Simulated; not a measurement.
# SrPbSe3 (model cell, started as cubic perovskite with Pb in the octahedra): phonon inputs changed

Which inputs matter for the phonons of SrPbSe3 (model cell, started as cubic perovskite with Pb in the octahedra), and which break the run?

Main program and level: unnamed code; DFT PBE, scalar-relativistic, plane waves, PAW; PAW set soft_1.

The structure was built from a prototype and need not be the compound's stable phase.

## 1. Set-up

The structure is cubic, space group Pm-3m (No. 221). The conventional cell has a = 5.458 Å, b = 5.458 Å, c = 5.458 Å, α = 90.00°, β = 90.00°, γ = 90.00°. Sr has 12 Se at 3.86 Å nearest. Nearest to Pb lie 6 Se at 2.73 Å. Nearest to Se lie 2 Pb at 2.73 Å and 4 Sr at 3.86 Å. Farther neighbours and most contacts between anions are not listed.

## 2. Linear response at the zone centre

The cell comes from relaxations at this level that are not shown. The zone centre comes first: it holds the modes that light can see, as far as symmetry allows. No field response is asked, since the mesh shows no gap.

input.yaml

```yaml
crystal:
  lattice:
    - [5.4577123742, 0.0, 0.0]
    - [0.0, 5.4577123742, 0.0]
    - [0.0, 0.0, 5.4577123742]
  atoms:
    - { symbol: Sr, position: [0.0, 0.0, 0.0] }
    - { symbol: Pb, position: [0.5, 0.5, 0.5] }
    - { symbol: Se, position: [0.5, 0.5, 0.0] }
    - { symbol: Se, position: [0.5, 0.0, 0.5] }
    - { symbol: Se, position: [0.0, 0.5, 0.5] }
kpoints:
  mp_grid: { grid: [8, 8, 8] }
hamiltonian:
  xc: pbe
  pseudopotentials: { kind: paw, paw: { folder: soft_1 } }
scf:
  occupations: { method: methfessel_paxton, width: 0.2 }
output:
  eigenvalues: true
phonons:
  method: dfpt
```

On the command line:

```sh
dft run input.yaml --threads 4 --pin off --max-ram 16384MiB --backend cpu --events-out ev --progress --plain --runs-dir out
```

Numbers of over 12 decimals in the logs are rounded to 6 here.

Log:

```text
zone centre: on kpoints.mp_grid the ground state, and the responses unless they are solved on pairs of k-points, stand on 125 of the mesh's 512 k-points, reduced under 8 symmetry operations, with k and −k counted as one. Each operation leaves every solved displacement unchanged or reverses it
Engine: dft, aarch64-unknown-linux-gnu
Pseudopotentials: kind: paw
Pseudopotential: Sr, paw, valence charge 10, recommended cutoff 420 eV (normal), soft_1/Sr.paw
Pseudopotential: Pb, paw, valence charge 14, recommended cutoff 420 eV (normal), soft_1/Pb.paw
Pseudopotential: Se, paw, valence charge 16, recommended cutoff 420 eV (normal), soft_1/Se.paw
Functional definition: PBE
  parameter kappa = 0.804
  parameter beta = 0.066725
  exchange = pbe_x(kappa = kappa, mu = beta*pi^2/3)
  correlation = pbe_c(beta = beta)
Crystal: 5 atoms, lattice volume = 162.567 Å³
Basis set: ecut = 420 eV, 3191 PW (Γ), exchange–correlation on 80×80×80 points (8 copies of the dense FFT grid, shifted against one another)
Bands: 44, of which v1, the nominal top of the filled ones, is band 36 counted from 1 (35 counted from 0)
Symmetry: 48 space group operations
k-points: 125 of 512 (irreducible under 8 space group operations)
Non-local potential: Sr, projectors of the file, l = 0: 3, l = 1: 2, l = 2: 2
Non-local potential: Pb, projectors of the file, l = 0: 2, l = 1: 2, l = 2: 2, l = 3: 1
Non-local potential: Se, projectors of the file, l = 0: 2, l = 1: 2, l = 2: 3, l = 3: 1
PAW form: soft (Blöchl's): semilocal exchange-correlation on the pseudo side does not see the compensation charge
PAW one-centre angular grid: Sr, 110 points (default); XC on 64 Gauss nodes
PAW one-centre angular grid: Pb, 590 points (default); XC on 64 Gauss nodes
PAW one-centre angular grid: Se, 590 points (default); XC on 64 Gauss nodes
Initial density: superposition of atomic densities (chi_scale 0.1, normalization cell, long waves kept (reshape's long-wave potential 0.00 eV rms))
Initial wavefunctions: pseudopotential atomic-orbital guess
Functional: x = pbe(κ = 0.804, μ = 0.219515), c = pbe(β = 0.066725)
SCF iter   1: F=—  HF=-31864.221534 eV  |F-HF|=—  |Δ(HF+E_count)|=         —  Δρ=2.98e-2  dr2=3.21e0  ethr=3.10e-3  ⟨swp⟩=8.3  Hψ=26391  notcnv=0
preconditioner: auto → Kerker (q_TF=auto, 2.382 Å⁻¹)  [metal: Δε(μ)=0.008 eV  Ē_g=10.288 eV  σ=0.200 eV  W_gap=0.04  n_scr=32 (ndim 8)  ℏωp=17.0 eV  f_vac=0.004  D(μ)=3.47/eV (n_scr^D=18)]
SCF iter   2: F=—  HF=-31863.562830 eV  |F-HF|=—  |Δ(HF+E_count)|=   6.59e-1  S|Δr|=    0.00e0  Δρ=1.92e-2  dr2=1.64e0  ethr=3.10e-3  ⟨swp⟩=3.0  Hψ=7836  notcnv=0  defer=177
SCF iter   3: F=—  HF=-31862.994980 eV  |F-HF|=—  |Δ(HF+E_count)|=   5.68e-1  S|Δr|=    0.00e0  Δρ=5.16e-3  dr2=1.03e-1  ethr=2.28e-3  ⟨swp⟩=3.8  Hψ=13741  notcnv=0  defer=262
SCF iter   4: F=—  HF=-31862.969718 eV  |F-HF|=—  |Δ(HF+E_count)|=   2.53e-2  S|Δr|=    0.00e0  Δρ=1.93e-3  dr2=1.61e-2  ethr=1.43e-4  ⟨swp⟩=2.0  Hψ=10148  notcnv=0  defer=259
SCF iter   5: F=—  HF=-31862.962083 eV  |F-HF|=—  |Δ(HF+E_count)|=   7.64e-3  S|Δr|=    0.00e0  Δρ=9.43e-4  dr2=4.67e-3  ethr=2.24e-5  ⟨swp⟩=2.0  Hψ=9727  notcnv=0  defer=259
SCF iter   6: F=—  HF=-31862.961173 eV  |F-HF|=—  |Δ(HF+E_count)|=   9.09e-4  S|Δr|=    0.00e0  Δρ=5.27e-4  dr2=1.24e-3  ethr=6.49e-6  ⟨swp⟩=2.8  Hψ=9626  notcnv=0  defer=256
SCF iter   7: F=—  HF=-31862.961090 eV  |F-HF|=—  |Δ(HF+E_count)|=   8.33e-5  S|Δr|=    0.00e0  Δρ=1.61e-4  dr2=6.90e-5  ethr=1.72e-6  ⟨swp⟩=2.3  Hψ=9026  notcnv=0  defer=253
SCF iter   8: F=—  HF=-31862.961140 eV  |F-HF|=—  |Δ(HF+E_count)|=   4.99e-5  S|Δr|=    0.00e0  Δρ=3.91e-5  dr2=5.64e-6  ethr=9.58e-8  ⟨swp⟩=2.2  Hψ=8505  notcnv=0  defer=253
SCF iter   9: F=—  HF=-31862.961142 eV  |F-HF|=—  |Δ(HF+E_count)|=   1.71e-6  S|Δr|=    0.00e0  Δρ=1.03e-5  dr2=1.83e-7  ethr=7.83e-9  ⟨swp⟩=2.0  Hψ=8012  notcnv=0  defer=265
SCF iter  10: F=—  HF=-31862.961142 eV  |F-HF|=—  |Δ(HF+E_count)|=   4.44e-7  S|Δr|=    0.00e0  Δρ=2.20e-6  dr2=7.50e-9  ethr=2.54e-10  ⟨swp⟩=2.1  Hψ=7876  notcnv=0  defer=265
SCF iter  11: F=—  HF=-31862.961142 eV  |F-HF|=—  |Δ(HF+E_count)|=   2.36e-8  S|Δr|=    0.00e0  Δρ=7.41e-7  dr2=8.95e-10  ethr=1.04e-11  ⟨swp⟩=2.0  Hψ=8000  notcnv=0  defer=265
SCF iter  12: F=—  HF=-31862.961142 eV  |F-HF|=—  |Δ(HF+E_count)|=   2.41e-9  S|Δr|=    0.00e0  Δρ=2.21e-7  dr2=1.05e-10  ethr=1.24e-12  ⟨swp⟩=2.0  Hψ=7744  notcnv=0  defer=265
SCF iter  13: F=—  HF=-31862.961142 eV  |F-HF|=—  |Δ(HF+E_count)|=  1.09e-10  S|Δr|=    0.00e0  Δρ=9.14e-8  dr2=2.58e-11  ethr=1.00e-12  ⟨swp⟩=1.2  Hψ=5250  notcnv=0  defer=265
SCF iter  14: F=-31862.961142 eV  HF=-31862.961142 eV  |F-HF|=3.64e-12  |Δ(HF+E_count)|=  1.09e-11  S|Δr|=    0.00e0  Δρ=3.23e-8  dr2=2.53e-12  ethr=1.00e-12  ⟨swp⟩=15.6  Hψ=34036  notcnv=0
SCF 1 converged in 14 iterations: F = -31862.961142 eV  dr2 = 2.53e-12
  greatest PAW one-centre occupation: 1.000 electrons in one spin orbital (limit 2), on the Se atom at site 2 (counted from 0), in its partial waves of l = 2
DFPT response loops at Γ: preconditioner auto → Kerker (q_TF=auto, 2.382 Å⁻¹) (partly filled bands, converged f_vac=0.041); β = 1.00, the filter's whole step (`scf.mixing.beta` (0.50) is not read by the response loops under this deck's `scf.mixing.preconditioner`; to damp them name `kerker` or `kerker_dos`, under which they read `scf.mixing.beta`, and type it under 1.00, their step now; both keys bind the ground state too); Broyden in place of MSR1
SCF converged after 14 iterations
Stability not checked: this state was not tested for a lower state beside it, because cold or Methfessel-Paxton smearing, or corrected tetrahedra, fill the levels in a way that the test cannot read (fill_not_monotonic; see scf.lower_state_search)
Free energy (F): -31862.961142 eV
Harris-Foulkes:  -31862.961142 eV  (|F-HF|=3.64e-12)
Internal energy: -31862.958139 eV  (E = F + TS)
E sigma→0 (E₀):  -31862.960391 eV
Entropy (-TS):   -0.003004 eV (-0.601 meV/atom)
Fermi energy:    6.321537 eV
--- Per-component energies (eV) ---
  E_band       = -1408.049246
  E_kinetic    = 854.583263
  E_local      = -11137.584246  (includes V_loc(G=0)·N_el)
  E_nonlocal   = -522.520581
  E_hartree    = 5421.595667
  E_xc         = -633.160392
  E_vxc        = -560.711840  (∫ρ·V_xc dr)
  E_paw        = -19478.964156  (= ΣΔE_a)
  E_vpaw       = -885.006094  (= ΣTr[D̂ρ^β])
  E_aug_tail   = -0.001155  (compensation charges beyond the density's cutoff)
  E_ewald      = -6366.906539
  E_smearing   = -0.003004  (= −TS)
  E_closure    = 0.000000  (closes the sum)
  Σ components = -31862.961142   (vs F -31862.961142, Δ=0.00e0)
--- Band table (eV; the first three rows and the last of 125) ---
  k-point 0: bands = [... 32 lower, 5.5466, 5.5466, 5.6867, 5.6867, 5.6867, 8.0751, 9.2359, 9.2359, ... 4 higher]
  k-point 1: bands = [... 32 lower, 5.4847, 5.4847, 5.5818, 5.6492, 5.6492, 8.3762, 9.3388, 9.4317, ... 4 higher]
  k-point 2: bands = [... 32 lower, 5.3126, 5.3126, 5.5892, 5.5892, 5.6066, 9.0618, 9.6099, 9.9031, ... 4 higher]
  k-point 124: bands = [... 32 lower, 5.9375, 6.5794, 6.5794, 6.5794, 8.6128, 8.6720, 8.6720, 8.6720, ... 4 higher]
--- Phonons (Γ-DFPT): 4 representative perturbations + reference, on 125 of 512 k-points (Σ response iterations 12) ---
  k mesh reduced under 8 symmetry operations, with k and −k counted as one. Each operation leaves every solved displacement unchanged or reverses it
  ASR residual: 6.752e-5 → 0.000e0 eV/Å²; symmetrization residual: 3.041e-5 eV/Å²
  ASR residual per site (eV/Å²): 6.75e-5 1.59e-5 3.43e-5 3.43e-5 3.43e-5
  Γ frequencies (cm⁻¹): -81.13 -81.13 -81.13 -63.42 -63.42 -63.42 -17.11 -17.11 -17.11 0.00 0.00 0.00 193.21 193.21 193.21
  non-analytic LO–TO correction: not included (Born effective charges unavailable; polar crystals: no LO–TO splitting at Γ)
```

Wall time 2.4 min (4 threads of Arm Neoverse V1, shared host); peak memory 2.7 GiB; 9.2 min of CPU time.

The column dr2 measures how far the density is from self-consistency, as an energy; F and HF (Harris–Foulkes) agree once it is small.

This step gave:

```yaml
volume_per_atom: 32.51 Å³
gap_on_the_k_mesh: 0 eV
sum_rule_residual_before_enforcement: 6.75e-5 eV/Å²
point_group: m-3m
highest_optical_mode_at_the_zone_centre_no_lo_to_term: 193.2 cm⁻¹
lowest_optical_zone_centre_mode: -81.13 cm⁻¹
```

Patterns of degenerate modes are one choice out of their space. Modes at Γ, with each element's share of the kinetic energy (negative means imaginary):

| mode | frequency (cm⁻¹) | symmetry | Sr % | Pb % | Se % |
| --- | --- | --- | --- | --- | --- |
| 1 | -81.1 | T1u | 44 | 4 | 52 |
| 2 | -81.1 | T1u | 44 | 4 | 52 |
| 3 | -81.1 | T1u | 44 | 4 | 52 |
| 4 | -63.4 | T2u | 0 | 0 | 100 |
| 5 | -63.4 | T2u | 0 | 0 | 100 |
| 6 | -63.4 | T2u | 0 | 0 | 100 |
| 7 | -17.1 | T1u | 39 | 40 | 21 |
| 8 | -17.1 | T1u | 39 | 40 | 21 |
| 9 | -17.1 | T1u | 39 | 40 | 21 |
| 10 | 0.0 | acoustic | 16 | 39 | 45 |
| 11 | 0.0 | acoustic | 16 | 39 | 45 |
| 12 | 0.0 | acoustic | 16 | 39 | 45 |
| 13 | 193.2 | T1u | 0 | 17 | 82 |
| 14 | 193.2 | T1u | 0 | 17 | 82 |
| 15 | 193.2 | T1u | 0 | 17 | 82 |

Displacements in mode 1 (-81.1 cm⁻¹), the largest set to 1:
```
Sr1  1.00 -0.25  0.24
Pb2  0.19 -0.05  0.05
Se3 -0.81  0.20  0.00
Se4 -0.81  0.00 -0.19
Se5  0.00  0.20 -0.19
```

Displacements in mode 14 (193.2 cm⁻¹), the largest set to 1:
```
Sr1 -0.02  0.00  0.00
Pb2 -0.29  0.00  0.00
Se3 -0.11  0.00  0.00
Se4 -0.11  0.00  0.00
Se5  1.00  0.00  0.00
```

Before it was imposed, the acoustic sum rule was missed by 6.8e-5 eV/Å². Small misses are needed for a sound result but don't prove that mesh and cutoff are converged. The lowest optical mode is imaginary, 81.1i cm⁻¹, so the energy falls along it.

[end of part 1 of 2]

[Logs are printed without paths, hosts, clocks, repeated set-up lines and the standing remarks that a program may print on its own settings, such as how far it seeks lower states.]

[Hosts, paths, dates, database ids (printed as entryN), source tags and the programs' standing remarks are cut or masked in the printed files.]
